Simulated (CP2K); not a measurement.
The C K edge of tetrahydrothiophene was computed by TDDFT (CP2K XAS_TDP, aug-cc-pVDZ, TDA) at these levels: PBEh(45%), PBEh(45%) + GW2X and PBEh(60%). The first three lines of C1 (bonded to 2 C and 2 H) with a strength over 0.0015, energy in eV and strength:

```
run           first          second           third
  1  289.87 (0.009)  290.38 (0.018)  290.70 (0.009)
  2  288.69 (0.016)  289.08 (0.033)  289.68 (0.023)
  3  283.95 (0.009)  284.46 (0.018)  284.78 (0.009)
```

Which run is which?

Run 1: PBEh(45%) + GW2X (45 % exact exchange). Run 2: PBEh(60%) (60 % exact exchange). Run 3: PBEh(45%) (45 % exact exchange). Self-interaction lifts the core level, so the uncorrected lines rise with the share of exact exchange. The GW2X run keeps the spacings of its parent: 0.51 eV between the first two lines in run 1, 0.51 eV in run 3. Its shift is +5.92 eV, since the Kohn–Sham level at this share of exchange lies that far above the quasiparticle level.

Measured cost of the runs behind these results (CP2K, core-level spectrum, C4H8S, 13 atoms, basis aug-cc-pVDZ), all on 2 threads of Arm Neoverse V1, shared host:

| level | runs | wall time |
| --- | --- | --- |
| PBEh(45%), all-electron | 2 | 34 to 78 s each |
| PBEh(60%), all-electron | 1 | 83 s |

[Banner, clock and machine lines of the logs are left out without a mark of their own.]

[Logs are printed without paths, hosts, clocks, repeated set-up lines and the standing remarks that a program may print on its own settings, such as how far it seeks lower states.]

[Hosts, paths, dates, database ids (printed as entryN), source tags and the programs' standing remarks are cut or masked in the printed files.]
